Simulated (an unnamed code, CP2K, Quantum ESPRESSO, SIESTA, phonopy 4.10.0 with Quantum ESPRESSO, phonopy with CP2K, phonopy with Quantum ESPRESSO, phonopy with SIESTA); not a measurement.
# NaZr (Pm-3m): frozen phonons in the unit cell

Aim: the zone-centre modes of NaZr (Pm-3m) from the forces on displaced atoms, in more than one program.

Program: Quantum ESPRESSO 7.5. Level of theory: DFT PBE, plane waves, GBRV ultrasoft pseudopotentials (first level). Results are calculated unless marked as measured.

The structure was built from a prototype and need not be the compound's stable phase.

### 1. The structure

The structure is cubic, space group Pm-3m (No. 221). The conventional cell has a = 3.855 Å, b = 3.855 Å, c = 3.855 Å, α = 90.00°, β = 90.00°, γ = 90.00°. Nearest to Na lie 8 Zr at 3.34 Å. Nearest to Zr lie 8 Na at 3.34 Å. Farther neighbours are not listed.

### 2. A first look

A cheap run with smearing and empty bands tells whether the crystal has a gap, which sets the smearing width and the k meshes later on.

This step: DFT PBE, scalar-relativistic, plane waves, PAW; PAW set soft_1 (unnamed code).

Contents of input.yaml:

```yaml
crystal:
  lattice:
    - [3.85490464, 0.0, 0.0]
    - [0.0, 3.85490464, 0.0]
    - [0.0, 0.0, 3.85490464]
  atoms:
    - { symbol: Na, position: [0.0, 0.0, 0.0] }
    - { symbol: Zr, position: [0.5, 0.5, 0.5] }
kpoints:
  mp_grid: { grid: [6, 6, 6] }
hamiltonian:
  xc: pbe
  pseudopotentials: { kind: paw, paw: { folder: soft_1 } }
scf:
  occupations: { method: gaussian, width: 0.1 }
output:
  forces: true
  stress: true
  eigenvalues: true
```

On the command line:

```
$ dft run input.yaml --threads 4 --pin off --max-ram 9216MiB --backend cpu --events-out ev --progress --plain --runs-dir out
```

Numbers of over 12 decimals in the logs are rounded to 6 here.

The log of the run:

```text
Engine: dft, aarch64-unknown-linux-gnu
Pseudopotentials: kind: paw
Pseudopotential: Na, paw, valence charge 9, recommended cutoff 420 eV (normal), soft_1/Na.paw
Pseudopotential: Zr, paw, valence charge 12, recommended cutoff 420 eV (normal), soft_1/Zr.paw
Functional definition: PBE
  parameter kappa = 0.804
  parameter beta = 0.066725
  exchange = pbe_x(kappa = kappa, mu = beta*pi^2/3)
  correlation = pbe_c(beta = beta)
Crystal: 2 atoms, lattice volume = 57.285 Å³
Basis set: ecut = 420 eV, 1141 PW (Γ), exchange–correlation on 54×54×54 points (8 copies of the dense FFT grid, shifted against one another)
Bands: 15, of which v1, the nominal top of the filled ones, is band 11 counted from 1 (10 counted from 0)
Symmetry: 48 space group operations
Space group: Pm-3m (ITA 221), of the structure as read, at distance tolerance 3.9e-5 Å
k-points: 20 of 216
Non-local potential: Na, projectors of the file, l = 0: 3, l = 1: 2, l = 2: 1
[...]
E_aug_tail   = -0.000009  (compensation charges beyond the density's cutoff)
  E_ewald      = -1515.847840
  E_smearing   = -0.011641  (= −TS)
  E_closure    = -0.000000  (closes the sum)
  Σ components = -5668.263651   (vs F -5668.263651, Δ=0.00e0)
--- Forces (eV/Å), atoms counted from 1 ---
  atom   1  Na     0.00000000    -0.00000000    -0.00000000
  atom   2  Zr     0.00000000     0.00000000     0.00000000
  max |Σ_I F_I| component: 2.00e-29 eV/Å
--- Stress (GPa, compression-positive) ---
       -4.967414       0.000000       0.000000
        0.000000      -4.967414       0.000000
        0.000000       0.000000      -4.967414
  P = ⅓ Tr σ = -4.9674 GPa (-49.674 kbar)
--- Band table (eV; the first three rows and the last of 20) ---
  k-point 0: bands = [... 7 lower, -16.7939, 2.2501, 5.8720, 5.8720, 8.4884, 8.4884, 8.4884, 12.6499]
  k-point 1: bands = [... 7 lower, -16.7940, 2.5767, 5.9668, 5.9850, 8.1831, 8.1831, 8.5188, 11.3381]
  k-point 2: bands = [... 7 lower, -16.7942, 3.4461, 5.9556, 6.1736, 7.6998, 7.6998, 8.5807, 9.8955]
  k-point 19: bands = [... 7 lower, -16.8094, 5.8685, 5.8685, 5.8685, 9.2912, 9.2912, 9.7703, 9.7703]
[key lines of the parts left out:]
SCF converged after 7 iterations
Free energy (F): -5668.263651 eV
Fermi energy:    6.473211 eV
```

It took 0.52 s on 4 threads of Arm Neoverse V1, shared host; peak memory 0.29 GiB; 1.5 s of CPU time.

Numbers from this step:

```
pressure          : -4.967 GPa
volume per atom   : 28.64 Å³
gap on the k-mesh : 0 eV
```

No gap opens on this mesh, so smearing is kept; the start stands at -5.0 GPa.

### 3. Relaxing the cell, Quantum ESPRESSO PBE

A level has its own equilibrium cell, which is sought here; levels that aren't relaxed below take the first one's cell. Plane waves with GBRV ultrasoft potentials: the basis doesn't move with the atoms and converges with the cutoff.

This step: DFT PBE, plane waves, GBRV ultrasoft pseudopotentials (Quantum ESPRESSO 7.5).

Contents of relax.py:

```python
import os
import numpy as np
from ase.io import read, write
from ase.calculators.espresso import Espresso, EspressoProfile
from ase.constraints import FixSymmetry
from ase.optimize import BFGS
from ase.filters import FrechetCellFilter

def calculator(label):
    return Espresso(profile=EspressoProfile(command='mpirun -n 4 pw.x -nk 4', pseudo_dir=os.path.abspath('pseudo')), directory=label,
                    pseudopotentials={'Na': 'Na.upf', 'Zr': 'Zr.upf'}, kpts=(12, 12, 12),
                    input_data=dict(ecutwfc=61.0, ecutrho=366.0, occupations='smearing', smearing='fd', degauss=0.00735, conv_thr=1e-10,
                                    mixing_beta=0.7, electron_maxstep=200, tprnfor=True, tstress=True, disk_io='none'))

atoms = read('POSCAR')
atoms.set_constraint(FixSymmetry(atoms, symprec=1e-3))
atoms.calc = calculator('relax')
opt = BFGS(FrechetCellFilter(atoms), trajectory='relax.traj')
if not opt.run(fmax=0.002, steps=80):
    raise RuntimeError('relaxation not converged')
print('cell', atoms.cell.cellpar().round(4), 'volume per atom', round(atoms.get_volume() / len(atoms), 4))
```

Contents of POSCAR:

```
Na Zr
 1.0000000000000000
     3.8549046400000000    0.0000000000000000    0.0000000000000000
     0.0000000000000000    3.8549046400000000    0.0000000000000000
     0.0000000000000000    0.0000000000000000    3.8549046400000000
 Na  Zr 
   1   1
Direct
  0.0000000000000000  0.0000000000000000  0.0000000000000000
  0.5000000000000000  0.5000000000000000  0.5000000000000000
```

On the command line:

```
$ python relax.py
```

The log of the run:

```text
[clock times left out]
Step          Energy          fmax
BFGS:    0    -2644.297215        0.855511
BFGS:    1    -2644.326923        0.770229
BFGS:    2    -2644.433493        0.175242
BFGS:    3    -2644.438214        0.025044
BFGS:    4    -2644.438293        0.000674
cell [ 3.6583  3.6583  3.6583 90.     90.     90.    ] volume per atom 24.4796
```

The steps of the relaxation:

```
step  energy less that of the first step (eV)  volume (Å³)
   1                                   0.0000        57.29
   2                                  -0.0297        56.24
   3                                  -0.1363        47.66
   4                                  -0.1410        49.15
   5                                  -0.1411        48.96
```

```
conventional cell, symmetrised  before  after   change
                         a (Å)   3.855  3.658   -5.1 %
                         b (Å)   3.855  3.658   -5.1 %
                         c (Å)   3.855  3.658   -5.1 %
              volume (Å³/atom)   28.64  24.48  -14.5 %
```

The relaxed structure:

```
Na Zr
1.0
     3.65829    0.00000    0.00000
     0.00000    3.65829    0.00000
     0.00000    0.00000    3.65829
Na Zr
1 1
Direct
  0.00000 0.00000 0.00000
  0.50000 0.50000 0.50000
```

Numbers from this step:

```
volume per atom : 24.48 Å³
```

The cutoff is raised for this step, since the stress converges more slowly than the forces and a low one would shrink the cell.

### 4. Forces on displaced atoms, Quantum ESPRESSO PBE (own cell)

At the zone centre all cells move alike, so single atoms of the unit cell are moved, by 0.02 Å along the few directions that symmetry leaves unlike.

Contents of forces.py:

```python
import os
import numpy as np
from ase.io import read, write
from ase.calculators.espresso import Espresso, EspressoProfile
from glob import glob

def calculator(label):
    return Espresso(profile=EspressoProfile(command='mpirun -n 4 pw.x -nk 4', pseudo_dir=os.path.abspath('pseudo')), directory=label,
                    pseudopotentials={'Na': 'Na.upf', 'Zr': 'Zr.upf'}, kpts=(12, 12, 12),
                    input_data=dict(ecutwfc=45.0, ecutrho=270.0, occupations='smearing', smearing='fd', degauss=0.00735, conv_thr=1e-10,
                                    mixing_beta=0.7, electron_maxstep=200, tprnfor=True, tstress=False, disk_io='none'))

forces = []
for name in sorted(glob('POSCAR-*')):
    atoms = read(name, format='vasp')
    atoms.calc = calculator(name.replace('POSCAR', 'disp'))
    forces.append(atoms.get_forces())
    print(name, 'energy', round(atoms.get_potential_energy(), 6), 'eV  largest force', round(float(abs(forces[-1]).max()), 5), 'eV/A', flush=True)
np.save('forces.npy', np.array(forces))
```

Contents of POSCAR:

```
Na Zr
 1.0000000000000000
     3.6582903000000018    0.0000000000000000    0.0000000000000000
     0.0000000000000000    3.6582903000000018    0.0000000000000000
     0.0000000000000000    0.0000000000000000    3.6582903000000018
 Na  Zr 
   1   1
Direct
  0.0000000000000000  0.0000000000000000  0.0000000000000000
  0.5000000000000000  0.5000000000000000  0.5000000000000000
```

Contents of displace.py:

```python
import phonopy
from phonopy.interface.calculator import read_crystal_structure, write_supercells_with_displacements

cell, info = read_crystal_structure('POSCAR', interface_mode='vasp')
ph = phonopy.Phonopy(cell, supercell_matrix=[1, 1, 1], primitive_matrix='P')
ph.generate_displacements(distance=0.02)
write_supercells_with_displacements('vasp', ph.supercell, ph.supercells_with_displacements)
ph.save('phonopy_disp.yaml')
print(len(ph.supercells_with_displacements), 'displaced supercells of', len(ph.supercell), 'atoms')
```

On the command line:

```
$ python displace.py
$ python forces.py
```

The log of the run:

```text
POSCAR-001 energy -2644.434924 eV  largest force 0.06707 eV/A
POSCAR-002 energy -2644.434924 eV  largest force 0.06707 eV/A
```

The largest force component is 0.067 eV/Å. The forces are taken at 45 Ry, well under the cutoff of the relaxation, so they carry a larger basis error.

### 5. From forces to phonons, Quantum ESPRESSO PBE (own cell)

Forces over shifts give the constants, symmetry fills in the rest, and the drift of the forces is removed so that the acoustic modes vanish at Γ.

Contents of phonons.py:

```python
import numpy as np
import phonopy

ph = phonopy.load('phonopy_disp.yaml', produce_fc=False, is_nac=False)
f = np.load('forces.npy')
ph.forces = f - f.mean(axis=1, keepdims=True)
ph.produce_force_constants()
ph.symmetrize_force_constants()
ph.run_qpoints([[0, 0, 0]])
print('THz', np.round(ph.qpoints.frequencies[0], 3))
ph.set_irreps([0, 0, 0], degeneracy_tolerance=0.05)
ph.show_irreps()
```

On the command line:

```
$ python phonons.py
```

The log of the run:

```text
THz [0.    0.    0.    6.681 6.681 6.681]

-------------------------------
  Irreducible representations
-------------------------------
q-point: [0. 0. 0.]
Point group: m-3m
Point group at q-point: m-3m

Original rotation matrices:

     1         2         3         4         5         6
 --------  --------  --------  --------  --------  --------
  1  0  0  -1  0  0   0 -1  0   0  1  0  -1  0  0   1  0  0
  0  1  0   0 -1  0   1  0  0  -1  0  0   0 -1  0   0  1  0
  0  0  1   0  0 -1   0  0  1   0  0 -1   0  0  1   0  0 -1

     7         8         9        10        11        12
 --------  --------  --------  --------  --------  --------
  0  1  0   0 -1  0   1  0  0  -1  0  0   0 -1  0   0  1  0
 -1  0  0   1  0  0   0 -1  0   0  1  0  -1  0  0   1  0  0
  0  0  1   0  0 -1   0  0 -1   0  0  1   0  0 -1   0  0  1

    13        14        15        16        17        18
 --------  --------  --------  --------  --------  --------
 -1  0  0   1  0  0   0  1  0   0 -1  0   0  0  1   0  0 -1
  0  1  0   0 -1  0   1  0  0  -1  0  0   1  0  0  -1  0  0
  0  0 -1   0  0  1   0  0 -1   0  0  1   0  1  0   0 -1  0

    19        20        21        22        23        24
 --------  --------  --------  --------  --------  --------
  0  0  1   0  0 -1   0  0  1   0  0 -1   0  0  1   0  0 -1
  0 -1  0   0  1  0  -1  0  0   1  0  0   0  1  0   0 -1  0
  1  0  0  -1  0  0   0 -1  0   0  1  0  -1  0  0   1  0  0

    25        26        27        28        29        30
 --------  --------  --------  --------  --------  --------
  0  0 -1   0  0  1   0  0 -1   0  0  1   0  0 -1   0  0  1
  1  0  0  -1  0  0   0 -1  0   0  1  0  -1  0  0   1  0  0
  0 -1  0   0  1  0  -1  0  0   1  0  0   0  1  0   0 -1  0

    31        32        33        34        35        36
 --------  --------  --------  --------  --------  --------
  0  0 -1   0  0  1   0  1  0   0 -1  0   1  0  0  -1  0  0
[...]
37        38        39        40        41        42
 --------  --------  --------  --------  --------  --------
[...]
43        44        45        46        47        48
 --------  --------  --------  --------  --------  --------
[...]
Transformation matrix:

 1.000  0.000  0.000
 0.000  1.000  0.000
 0.000  0.000  1.000

Rotation matrices after transformation matrix:

     E         i        C4        S4       C4^2       sgh
 --------  --------  --------  --------  --------  --------
[...]
C4        S4       C4^2       sgh       C2        sgd
 --------  --------  --------  --------  --------  --------
[...]
C4^2       sgh       C2        sgd       C3        S6
 --------  --------  --------  --------  --------  --------
[...]
C2        sgd       C3        S6        C4        S4
 --------  --------  --------  --------  --------  --------
[...]
C3        S6        C2        sgd       C3        S6
 --------  --------  --------  --------  --------  --------
[...]
C4        S4        C3        S6        C4        S4
 --------  --------  --------  --------  --------  --------
[...]
0  1  0   0 -1  0   0  0  1   0  0 -1   0  0  1   0  0 -1
  1  0  0  -1  0  0   1  0  0  -1  0  0   0 -1  0   0  1  0

    C3        S6        C2        sgd       C3        S6
 --------  --------  --------  --------  --------  --------
  0 -1  0   0  1  0  -1  0  0   1  0  0   0 -1  0   0  1  0
  0  0  1   0  0 -1   0  0  1   0  0 -1   0  0 -1   0  0  1
 -1  0  0   1  0  0   0  1  0   0 -1  0   1  0  0  -1  0  0

    C2        sgd       C3        S6        C4        S4
 --------  --------  --------  --------  --------  --------
 -1  0  0   1  0  0   0  1  0   0 -1  0   1  0  0  -1  0  0
  0  0 -1   0  0  1   0  0 -1   0  0  1   0  0 -1   0  0  1
  0 -1  0   0  1  0  -1  0  0   1  0  0   0  1  0   0 -1  0

Character table:

  1 (   0.000): T1u
    ( 3,   0.0) ( 3, 180.0) ( 1,   0.0) ( 1, 180.0) ( 1, 180.0) ( 1,   0.0)
    ( 1,   0.0) ( 1, 180.0) ( 1, 180.0) ( 1,   0.0) ( 1, 180.0) ( 1,   0.0)
    ( 1, 180.0) ( 1,   0.0) ( 1, 180.0) ( 1,   0.0) ( 0,   0.0) ( 0,   0.0)
    ( 1, 180.0) ( 1,   0.0) ( 0,   0.0) ( 0,   0.0) ( 1,   0.0) ( 1, 180.0)
    ( 0,   0.0) ( 0,   0.0) ( 1, 180.0) ( 1,   0.0) ( 0,   0.0) ( 0,   0.0)
    ( 1,   0.0) ( 1, 180.0) ( 0,   0.0) ( 0,   0.0) ( 1,   0.0) ( 1, 180.0)
    ( 0,   0.0) ( 0,   0.0) ( 1, 180.0) ( 1,   0.0) ( 0,   0.0) ( 0,   0.0)
    ( 1, 180.0) ( 1,   0.0) ( 0,   0.0) ( 0,   0.0) ( 1,   0.0) ( 1, 180.0)

  4 (   6.681): T1u
    ( 3,   0.0) ( 3, 180.0) ( 1,   0.0) ( 1, 180.0) ( 1, 180.0) ( 1,   0.0)
    ( 1,   0.0) ( 1, 180.0) ( 1, 180.0) ( 1,   0.0) ( 1, 180.0) ( 1,   0.0)
    ( 1, 180.0) ( 1,   0.0) ( 1, 180.0) ( 1,   0.0) ( 0,   0.0) ( 0,   0.0)
    ( 1, 180.0) ( 1,   0.0) ( 0,   0.0) ( 0,   0.0) ( 1,   0.0) ( 1, 180.0)
    ( 0,   0.0) ( 0,   0.0) ( 1, 180.0) ( 1,   0.0) ( 0,   0.0) ( 0,   0.0)
    ( 1,   0.0) ( 1, 180.0) ( 0,   0.0) ( 0,   0.0) ( 1,   0.0) ( 1, 180.0)
    ( 0,   0.0) ( 0,   0.0) ( 1, 180.0) ( 1,   0.0) ( 0,   0.0) ( 0,   0.0)
    ( 1, 180.0) ( 1,   0.0) ( 0,   0.0) ( 0,   0.0) ( 1,   0.0) ( 1, 180.0)
```

Worked out from the results:

```yaml
highest_optical_zone_centre_mode_no_lo_to_term: 222.8 cm⁻¹
lowest_optical_zone_centre_mode: 222.8 cm⁻¹
```

No LO-TO term; unit eigenvectors of the mass-weighted matrix. Modes at Γ, with each element's share of the kinetic energy:

```
mode  frequency (cm⁻¹)  symmetry  Na %  Zr %
   1               0.0       T1u    20    80
   2               0.0       T1u    20    80
   3               0.0       T1u    20    80
   4             222.8       T1u    80    20
   5             222.8       T1u    80    20
   6             222.8       T1u    80    20
```

Displacements in mode 4 (222.8 cm⁻¹), the largest set to 1:
```
Na1  0.00  1.00  0.00
Zr2  0.00 -0.25  0.00
```

The lowest optical mode at Γ lies at 223 cm⁻¹.

### 6. Displaced cells, SIESTA PBE TZP

Strictly confined atomic orbitals (TZP) keep the basis small; forces then carry an error of the basis and a ripple from the real-space grid.

This step: DFT PBE, numerical atomic orbitals (TZP), PseudoDojo norm-conserving pseudopotentials converted to PSML (SIESTA 5.4.2).

Contents of forces.py:

```python
import os
import numpy as np
from ase.io import read, write
from ase.units import Rydberg
from ase.calculators.siesta import Siesta
from ase.calculators.siesta.parameters import Species
from glob import glob

def calculator(label):
    return Siesta(label='siesta', directory=label, command='mpirun -n 4 siesta < PREFIX.fdf > PREFIX.out', xc='PBE', basis_set='TZP',
                  energy_shift=0.002 * Rydberg, mesh_cutoff=800 * Rydberg, spin='non-polarized', pseudo_path=os.path.abspath('pseudo'), symlink_pseudos=True,
                  species=[Species(symbol=e, basis_set='TZP', pseudopotential=e + '.psml') for e in ['Na', 'Zr']],
                  fdf_arguments={'kgrid.MonkhorstPack': ['12 0 0 0.0', '0 12 0 0.0', '0 0 12 0.0'], 'SCF.DM.Tolerance': 1e-6, 'MaxSCFIterations': 200, 'SCF.MustConverge': True,
                                 'ElectronicTemperature': '0.1 eV', 'SCF.Mixer.Weight': 0.2, 'SCF.Mixer.History': 8, 'Diag.ParallelOverK': True,
                                 'Grid.CellSampling': ['0.5 0.5 0.0', '0.5 0.0 0.5', '0.0 0.5 0.5']})

forces = []
for name in sorted(glob('POSCAR-*')):
    atoms = read(name, format='vasp')
    atoms.calc = calculator(name.replace('POSCAR', 'disp'))
    forces.append(atoms.get_forces())
    print(name, 'energy', round(atoms.get_potential_energy(), 6), 'eV  largest force', round(float(abs(forces[-1]).max()), 5), 'eV/A', flush=True)
np.save('forces.npy', np.array(forces))
```

POSCAR is that of step 4.

displace.py is that of step 4.

On the command line:

```
$ python displace.py
$ python forces.py
```

The log of the run:

```text
POSCAR-001 energy -2619.155802 eV  largest force 0.07263 eV/A
POSCAR-002 energy -2619.155806 eV  largest force 0.07273 eV/A
```

Worked out from the results:

```yaml
net_force_left_over_by_displaced_cell: 1.10e-4, 2.00e-4 eV/Å
```

The largest force component is 0.073 eV/Å.

(Part 1 of 2 ends here.)

[Host names and launcher messages were left out of these logs when they were recorded.]

[Logs are printed without paths, hosts, clocks, repeated set-up lines and the standing remarks that a program may print on its own settings, such as how far it seeks lower states.]

[Hosts, paths, dates, database ids (printed as entryN), source tags and the programs' standing remarks are cut or masked in the printed files.]
